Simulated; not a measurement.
# Bonding and antibonding e_g levels at the R point of non-magnetic cubic KCoF₃: splitting, covalency and bond-length scaling

In a cubic perovskite fluoride, the e_g electrons of the metal move and couple magnetically through the anions. How strongly they do so depends on the p-d hopping, and strain changes that hopping through the bond length. This page asks how far cobalt-fluorine σ bonding splits the levels of KCoF₃ at the R point, how much fluorine character the antibonding state has, and how the hopping varies with distance. The first attempt below contains an error, which is found and corrected further on.

## A two-level problem at R

The starting point is a Slater-Koster Hamiltonian with orthonormal Co d and F p orbitals. Potassium and the fluorine 2s orbitals are left out, and only hopping between nearest neighbours is kept: Co to F, and F to F across the edge of the octahedron.

The p orbitals on two opposite anions have opposite signs as seen from the metal. Their Bloch sum therefore carries a factor $2\sin(ka/2)$, with $k$ the wave-vector component along that axis and $a$ the lattice constant. At Γ the sines vanish, and the e_g level is simply $\varepsilon_d$. At R, where $k=\pi/a$ along all three axes, each sine is one.

The three bond-directed p states at R, one per axis, are coupled pairwise by $-4t_{pp}$. Their fully symmetric combination drops by $8t_{pp}$, and the e_g pair rises to

$$\varepsilon_p'=\varepsilon_{p\sigma}+4t_{pp}.$$

The d orbital z² has e_g symmetry and meets only this pair. With a coupling $g$ between them, the levels are

$$E_\pm=\frac{\varepsilon_d+\varepsilon_p'}{2}\pm\rho,\qquad \rho=\sqrt{\delta^2+g^2},\qquad \delta=\frac{\varepsilon_d-\varepsilon_p'}{2}.$$

The lobes of z² point at the two anions on the z axis, each reached with hopping $V_{pd\sigma}$. The Bloch sum gives $g=2V_{pd\sigma}$, so $g^2=4V_{pd\sigma}^2$.

## First numbers

The levels and hoppings were obtained by projecting computed LDA bands onto d and p orbitals. Energies are counted from the Fermi level.

| quantity | symbol | value | unit | origin |
| --- | --- | --- | --- | --- |
| metal-anion distance | $d$ | 1.928 | Å | from the cell |
| on-site level of the e_g orbitals, from the Fermi level | $\varepsilon_d$ | −0.7564 | eV | computed [1] |
| on-site level of the anion p orbital along the bond | $\varepsilon_{p\sigma}$ | −6.613 | eV | computed [1] |
| size of the hopping z² to p_z along z | $∣V_{pd\sigma}∣$ | 1.686 | eV | computed [1] |
| size of the hopping t₂g to p across the bond | $∣V_{pd\pi}∣$ | 0.8282 | eV | computed [1] |
| size of the hopping between bond-directed p orbitals of neighbouring anions | $t_{pp}$ | 0.3842 | eV | computed [1] |
| left out of the model: hopping z² to z² on the next metal site along z (at R it adds about −3 times this to ε_d, at Γ about +3 times) | $V_{dd\sigma}$ | 0.0629 | eV | computed [1] |
| left out of the model: hopping between bond-directed p orbitals one lattice constant apart along their axis (at R it adds −2 times this) | $t_{pp}'$ | −0.0696 | eV | computed [1] |

[1] Computed: unnamed code, constrained RPA on LDA, plane waves, PAW.

The p level at R is

$$\varepsilon_p'=-6.613+4\times0.3842=-5.076\ \text{eV},$$

and half the distance between the d and p levels is

$$\delta=\frac{-0.7564-(-5.076)}{2}=2.160\ \text{eV}.$$

Half the splitting follows as

$$\rho=\sqrt{2.160^2+4\times1.686^2}=4.004\ \text{eV},$$

which puts the bonding and antibonding levels about 8.0 eV apart.

## A check with the partner orbital

The other e_g orbital, x²−y², should give the same answer, because R has the full cubic symmetry and the two must be degenerate there. It couples to the anions along x and y with amplitudes $\pm\tfrac{\sqrt3}{2}V_{pd\sigma}$, and not at all to those along z. Its squared coupling is

$$2\times4\times\tfrac34\,V_{pd\sigma}^2=6V_{pd\sigma}^2,$$

against the $4V_{pd\sigma}^2$ used for z². The two orbitals would split, which symmetry forbids.

The fault lies with z². Besides its two lobes, this orbital has a collar of opposite sign in the xy plane. Its angular part, $3z^2-r^2$, is there minus one half of its value on the z axis, so the four anions in the plane are reached with $-V_{pd\sigma}/2$. Counting all three axes gives

$$g^2=4V_{pd\sigma}^2\left(1+\tfrac14+\tfrac14\right)=6V_{pd\sigma}^2,$$

and the degeneracy is restored.

## Corrected levels

Half the splitting is now

$$\rho=\sqrt{2.160^2+6\times1.686^2}=4.661\ \text{eV}.$$

The two levels are

$$E_+=\frac{-0.7564-5.076}{2}+4.661=1.745\ \text{eV},$$

$$E_-=\frac{-0.7564-5.076}{2}-4.661=-7.577\ \text{eV},$$

and the splitting is

$$E_+-E_-=2\times4.661=9.322\ \text{eV}.$$

The d weight of the antibonding state is

$$w_d=\frac12\left(1+\frac{\delta}{\rho}\right)=\frac12\left(1+\frac{2.160}{4.661}\right)=0.732.$$

Roughly 27 per cent of the state thus sits on fluorine. This is the p admixture at R; at Γ symmetry forbids it. The division also depends on the orbitals and the energy window chosen for the projection.

The antibonding band rises from Γ to R by

$$W_{\sigma^*}=1.745-(-0.7564)=2.501\ \text{eV}.$$

The σ hopping is about twice the π hopping that serves the t₂g orbitals:

$$\left|\frac{V_{pd\sigma}}{V_{pd\pi}}\right|=\frac{1.686}{0.8282}=2.04.$$

## Against the full bands

The reference is the set of Kohn-Sham levels of the same LDA calculation, solved directly. Since the parameters come from these bands, the comparison tests the truncation to nearest neighbours and not LDA itself.

| quantity | by hand | reference | unit | hand value less reference |
| --- | --- | --- | --- | --- |
| antibonding e_g level at R, against the Kohn-Sham level solved directly | 1.745 | 1.795 (a) | eV | −0.050 |
| bonding e_g level at R | −7.577 | −7.532 (a) | eV | −0.045 |
| splitting | 9.322 | 9.327 (a) | eV | −0.0050 (−0.1 %) |
| antibonding level at R less the e_g level at Γ | 2.501 | 2.361 (a) | eV | +0.14 (+5.9 %) |

(a) Full calculation, as in [1].

The splitting agrees almost exactly, but the data show that this closeness rests on cancellation. Two omitted hoppings are known. Hopping between d orbitals of neighbouring metal sites lowers $\varepsilon_d$ at R by about 0.19 eV, and hopping between p orbitals one lattice constant apart raises $\varepsilon_p'$ by about 0.14 eV. Weighted by the composition of the states, they would lower $E_+$ by about 0.10 eV and raise $E_-$ by about 0.05 eV. The splitting would then come out some 0.15 eV too small. Further, smaller hoppings must make up the difference. What they have to supply falls almost wholly on $E_+$, so it cannot be extra p-d coupling alone, which would push the two levels apart by equal amounts.

The excess in the band width has a clearer origin. The reference values place the e_g level at Γ at $1.795-2.361\approx-0.57$ eV, about 0.19 eV above $\varepsilon_d$. The omitted d-d hopping supplies just this shift. The model's band therefore starts too low, and its slightly low upper end hides part of the error.

The sign of this hopping shows that it is not mainly direct overlap between metal orbitals. At Γ, z² lobes of equal sign face each other along z, and direct overlap would lower the level; here the hopping raises it. The likely path runs through the fluorine 2s orbitals. They lie below the d level and can mix with the e_g orbitals at Γ, pushing them up, but not at R. Since the model has no 2s orbitals, their effect would appear as a hopping from metal to metal. The calculation does not isolate this path.

## Bond length and the real compound

The scaling of $V_{pd\sigma}$ can be argued from the tails of muffin-tin orbitals. Outside its sphere, an orbital of angular momentum $l$ falls off as $r^{-(l+1)}$. Expanded about a neighbour at distance $d$, its part of angular momentum $l'$ scales as $d^{-(l+l'+1)}$, which gives $d^{-5}$ between d orbitals. Couplings among s and p orbitals follow the free-electron scale $\hbar^2/(md^2)$, with $m$ the electron mass. Harrison's rule for p-d hopping is the geometric mean of the two:

$$V_{pd}\propto d^{-7/2}.$$

Tails alone would give $d^{-4}$, so the exponent is uncertain by about a half, and a calculation at one bond length cannot test it.

A bond longer by 1 per cent thus weakens the hopping by about 3.5 per cent. With the on-site levels held fixed, the splitting shrinks by about 3 per cent, or roughly a quarter of an eV.

This matters for KCoF₃, which is known as a magnetic insulator with high-spin Co²⁺. The calculation was held non-magnetic, and its σ* band crosses the Fermi level, as in a metal. High spin places more electrons in antibonding e_g states and lengthens the bond, while the cell used here was relaxed with LDA, which tends to make bonds short. Both effects suggest that the hopping found here is too large for the real compound. Its e_g levels are also split by spin, which a single $\varepsilon_d$ cannot describe.

## Rule of thumb

At the R point of a cubic perovskite, the e_g coupling is $\sqrt6$, or about 2.4, times the σ hopping of a single bond. Added in quadrature to half the distance between the d and p levels, it gives half the bonding-antibonding splitting. In this example the omitted hoppings limit the trust in individual levels to one or two tenths of an eV. Only at R do both e_g orbitals have the factor $\sqrt6$. One of them keeps it along the whole zone edge from R to M, the point where $k=\pi/a$ along two axes and zero along the third. On the edge parallel to z this is x²−y², which does not couple to the anions along z. The p combination it meets also stays at $\varepsilon_p'$, so in this model its antibonding level is flat along the edge. All this assumes straight metal-anion-metal bonds; tilted octahedra change the factor.

Measured cost of this study's runs, whether or not they are used above (LDA, KCoF3, 5 atoms, k-mesh 6×6×6, cutoff 420 eV), all on 4 threads of Arm Neoverse V1, shared host:

| run | screening k-mesh | wall time |
| --- | --- | --- |
| cell relaxation | – | 9.4 s |
| SCF and constrained RPA | 4×4×4 | 3.4 min |
